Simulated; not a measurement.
# Screening length and gate capacitance of a 1T-PtSe₂/α-Ga₂S₃ bilayer from the polarisabilities of its free sheets

A designer who places a semiconducting sheet and a ferroelectric sheet between two gates needs to know how much voltage a given gate charge costs. A calculation for every possible stack is expensive, whereas each free sheet need be computed only once. We ask whether the polarisabilities of the free sheets give the screening length of the stack, and what capacitance and equivalent oxide thickness follow.

The example is one layer of 1T-PtSe₂ under one ferroelectric layer of Ga₂S₃, in the registry called AC. The label α denotes a sheet of five atomic planes, S–Ga–S–Ga–S, with a permanent dipole along its normal. We treat the stack as a hypothetical compound, built from known structure types and relaxed by computation.

## Why the lengths add

Let two ideal gate planes a distance $d$ apart carry charge densities $\pm\sigma$. With no free charge between them, the displacement $D=\sigma$ is the same in every layer. The field in the vacuum gaps is $F_0=D/\varepsilon_0$.

A sheet with induced dipole $p$ per cell of area $A$ lowers the voltage across it by $p/(\varepsilon_0A)$. For small fields $p=\alpha F_0$, so the voltage is lowered by $F_0\ell$, with

$$\ell=\frac{\alpha}{\varepsilon_0A}.$$

For a uniform slab of thickness $h$ and permittivity $\varepsilon$ the same length is $\ell=h(1-1/\varepsilon)$. Splitting it into $h$ and $\varepsilon$ requires a decision on where the layer ends; $\ell$ itself does not.

A uniformly polarised sheet makes no field outside itself. Each sheet therefore feels the same $F_0$, provided that its neighbour does not alter its electrons or its shape. This is the main approximation, and it gives capacitors in series:

$$V=F_0\Big(d-\sum_i\ell_i\Big),\qquad \frac{C}{A}=\frac{\varepsilon_0}{d-\sum_i\ell_i}.$$

The permanent dipole of Ga₂S₃ adds a constant to $V$. It drops out of the differential capacitance $d\sigma/dV$, which is the quantity meant here, as long as the polarisation does not switch.

## The numbers

The polarisabilities are computed with the PBE functional and describe the electrons alone, with the atoms held in place. The gate distance $g$ is a choice.

| quantity | symbol | value | unit | origin |
| --- | --- | --- | --- | --- |
| dipole of a cell per unit field along the normal, free 1T-PtSe₂ monolayer, atoms held, small fields | $\alpha_a$ | 0.3247 | e Å²/V | computed [1] |
| area of its cell | $A_a$ | 11.90 | Å² | computed [1] |
| dipole of a cell per unit field along the normal, free alpha-Ga₂S₃ ferroelectric layer monolayer, atoms held, small fields | $\alpha_b$ | 0.4659 | e Å²/V | computed [1] |
| area of its cell | $A_b$ | 11.25 | Å² | computed [1] |
| distance between the outermost atomic planes of the stack | $t$ | 11.49 | Å | computed [1] |
| area of the stack's cell | $A_s$ | 11.56 | Å² | computed [1] |
| distance between the mid-planes of neighbouring sheets | $d_{12}$ | 7.197 | Å | computed [2] |
| gap of the stack along its band path | $E_g$ | 1.382 | eV | computed [2] |
| distance from the outermost atoms to each gate's charge plane | $g$ | 6 | Å | chosen condition |
| relative permittivity of SiO₂ in the definition of the equivalent oxide thickness | $\varepsilon_{ox}$ | 3.9 | – | convention |

[1] Computed: unnamed code, plane-wave DFT, PBE-D3(BJ), built-in PAW; response to a field along the normal, atoms held.

[2] Computed: unnamed code, plane-wave DFT, PBE-D3(BJ), built-in PAW.

Constants: $\varepsilon_0$ = 8.8542×10⁻¹² F/m; $e$ = 1.6022×10⁻¹⁹ C.

We first express the vacuum permittivity in units that suit the polarisabilities. One farad is one coulomb per volt, and one metre is $10^{10}$ Å:

$$\tilde\varepsilon_0=\frac{8.8542\times10^{-12}}{1.6022\times10^{-19}}\times10^{-10}=0.005526\ \frac{e}{\text{V Å}}.$$

The two sheets then have

$$\ell_a=\frac{0.3247}{0.005526\times11.90}=4.938\ \text{Å}\quad(\text{PtSe}_2),$$

$$\ell_b=\frac{0.4659}{0.005526\times11.25}=7.494\ \text{Å}\quad(\text{Ga}_2\text{S}_3).$$

In units, $e\,$Å²/V divided by $e$/(V Å) and by Å² leaves Å, as it should. The sum is

$$\ell=4.938+7.494=12.43\ \text{Å}.$$

The gates are separated by

$$d=t+2g=11.49+2\times6=23.49\ \text{Å},$$

and the vacuum gap with the same capacitance has the thickness

$$d_v=d-\ell=23.49-12.43=11.06\ \text{Å}.$$

With 1 F/m² = 100 µF/cm², the capacitance is

$$\frac{C}{A}=\frac{8.8542\times10^{-12}}{11.06\times10^{-10}}\times100=0.8006\ \text{µF/cm}^2.$$

The equivalent oxide thickness, with 10 Å to the nanometre, is

$$\mathrm{EOT}=\frac{3.9\times11.06}{10}=4.31\ \text{nm},$$

and the effective permittivity of the whole space between the gates is

$$\varepsilon_{\text{eff}}=\frac{d}{d_v}=\frac{23.49}{11.06}=2.12.$$

In the stack both sheets must share a cell of 11.56 Å². PtSe₂ is compressed and Ga₂S₃ stretched, each by about 3 % in area. The sum above keeps each $\ell_i$ unchanged under this strain. The other simple guess keeps each $\alpha_i$ per cell:

$$\ell'=\frac{0.3247+0.4659}{0.005526\times11.56}=12.38\ \text{Å}.$$

## Against the whole stack

The reference is a calculation of the complete bilayer in a uniform field, at the same PBE level and again with the atoms held.

| quantity | estimate | reference | unit | estimate less reference |
| --- | --- | --- | --- | --- |
| screening length; reference: the whole stack in a field, dipole per area over ε₀ times the field | 12.43 | 12.52 (a) | Å | −0.090 (−0.7 %) |
| screening length with the stack's cell area | 12.38 | 12.52 (a) | Å | −0.14 (−1.1 %) |
| capacitance per area; reference: the same gates with the stack's own screening length | 0.8006 | 0.8071 (a) | µF/cm² | −0.0065 (−0.8 %) |

(a) Full calculation, as in [1].

The sum of the free sheets falls short by 0.7 %, so additivity works well here. The capacitance row is not a second test: its reference puts the stack's own screening length into the same capacitor formula.

The small miss cannot be assigned to coupling between the two layers. If $\alpha$ per cell is kept, the strain raises the PtSe₂ term by roughly 0.15 Å and lowers the Ga₂S₃ term by roughly 0.2 Å. Each shift is larger than the miss, and they nearly cancel. Their net effect has the wrong sign to explain it. A slight extra response where the electron clouds meet would have the right sign, but that is conjecture.

## What the capacitance measures

The screening length exceeds the distance between the outermost atomic planes: $t-\ell=-0.94$ Å. This is no contradiction, because the polarisable electrons extend beyond the nuclei. It does show that $t$ cannot serve as the slab thickness $h$, since the permittivity would come out negative. Nor may the gates be moved up to the outer atoms in this formula; they must stay outside the electron cloud.

It follows that $d_v$ is slightly less than the 12 Å of vacuum we chose to leave around the stack. The capacitance and the EOT therefore mainly describe those gaps, while $\ell$ belongs to the stack. To first order, 1 Å more in $g$ on both sides lowers $C/A$ by about 18 %. An error of 1 % in $\ell$ changes it by only about 1.1 %.

## Limits of the model

PBE usually makes the permittivity of semiconductors too large, by something like 10 %. The slab formula gives

$$\frac{\delta\ell}{\ell}=\frac{1}{\varepsilon-1}\,\frac{\delta\varepsilon}{\varepsilon},$$

so for $\varepsilon$ roughly between 5 and 10 the screening length is too large by only 1 to 3 %. Spin–orbit coupling, omitted throughout although platinum is heavy, changes the bands and hence $\varepsilon$, but its effect on $\ell$ is damped by the same factor.

The stack has a computed gap of 1.382 eV, which justifies leaving out free charge at small bias. Doping, a bias large enough to close the gap, or charge transfer from a real metal contact would break the assumption of constant $D$. So might further PtSe₂ layers: they couple strongly, and the bulk crystal is a semimetal.

## The next calculation

The next step is to let the atoms of the whole stack relax in the field, without switching the polarisation. In a stable structure the ionic response adds to the electronic one, so $\ell$ and $C/A$ rise and the EOT falls. The polar Ga₂S₃ sheet should contribute most. With the gates kept where they are, each additional 1 Å of screening length would raise the capacitance by about 10 %, far more than the error made by adding the free sheets.

Measured cost of this study's runs, whether or not they are used above (PBE-D3(BJ), cutoff 420 eV), on shared hosts:

| run | formula | atoms | k-mesh | hardware | runs | wall time |
| --- | --- | --- | --- | --- | --- | --- |
| SCF, bands and DOS | Ga2PtSe2S3 | 8 | 18×18×1 | 4 threads of Intel Xeon at 2.50GHz (Skylake/Cascade Lake) | 1 | 68 s |
| SCF and bands | Ga2PtSe2S3 | 8 | 18×18×1 | 4 threads of Intel Xeon at 2.50GHz (Skylake/Cascade Lake) | 2 | 74 to 76 s each |
| SCF, bands and DOS | PtSe2 | 3 | 12×12×1 | 2 threads of Arm Neoverse V2 | 1 | 13 s |
| SCF and bands | PtSe2 | 3 | 12×12×1 | 2 threads of Arm Neoverse V2 | 2 | 13 s each |
| SCF, bands and DOS | Ga2S3 | 5 | 18×18×1 | 2 threads of Arm Neoverse V1 | 1 | 27 s |
| SCF and bands | Ga2S3 | 5 | 18×18×1 | 2 threads of Arm Neoverse V1 | 2 | 28 to 29 s each |
